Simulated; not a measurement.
# Calculated records

```
! title: AgAsS3: relaxing a made-up structure
! method: DFT, PBEsol, plane-wave PAW, files of the set soft_1, scalar-relativistic, no spin, cell and ions relaxed at zero pressure; PAW set soft_1
! program: unnamed code
! settings: cutoff 420 eV, 6×6×6 k-mesh, Fermi-Dirac occupations, smearing width 0.05 eV, PAW set soft 1
! cost: 1 run, 4.2 s in all on 4 threads of Intel Xeon at 2.60GHz (Ice Lake), shared host (the runs of this entry)
! notes: The runs have no spin, and magnetism wasn’t tested.
! space group, relaxed: Pm-3m
! conventional cell: a = 4.672, b = 4.672, c = 4.672 Å; α = 90.0°, β = 90.0°, γ = 90.0°
! volume per atom: 20.39 Å³ (guess 21.67)
CELL_PARAMETERS angstrom
4.67166 0.00000 0.00000
0.00000 4.67166 0.00000
0.00000 0.00000 4.67166
ATOMIC_POSITIONS crystal
Ag 0.00000 0.00000 0.00000
As 0.50000 0.50000 0.50000
S 0.00000 0.50000 0.50000
S 0.50000 0.00000 0.50000
S 0.50000 0.50000 0.00000
```

[Logs are printed without paths, hosts, clocks, repeated set-up lines and the standing remarks that a program may print on its own settings, such as how far it seeks lower states.]

[Hosts, paths, dates, database ids (printed as entryN), source tags and the programs' standing remarks are cut or masked in the printed files.]
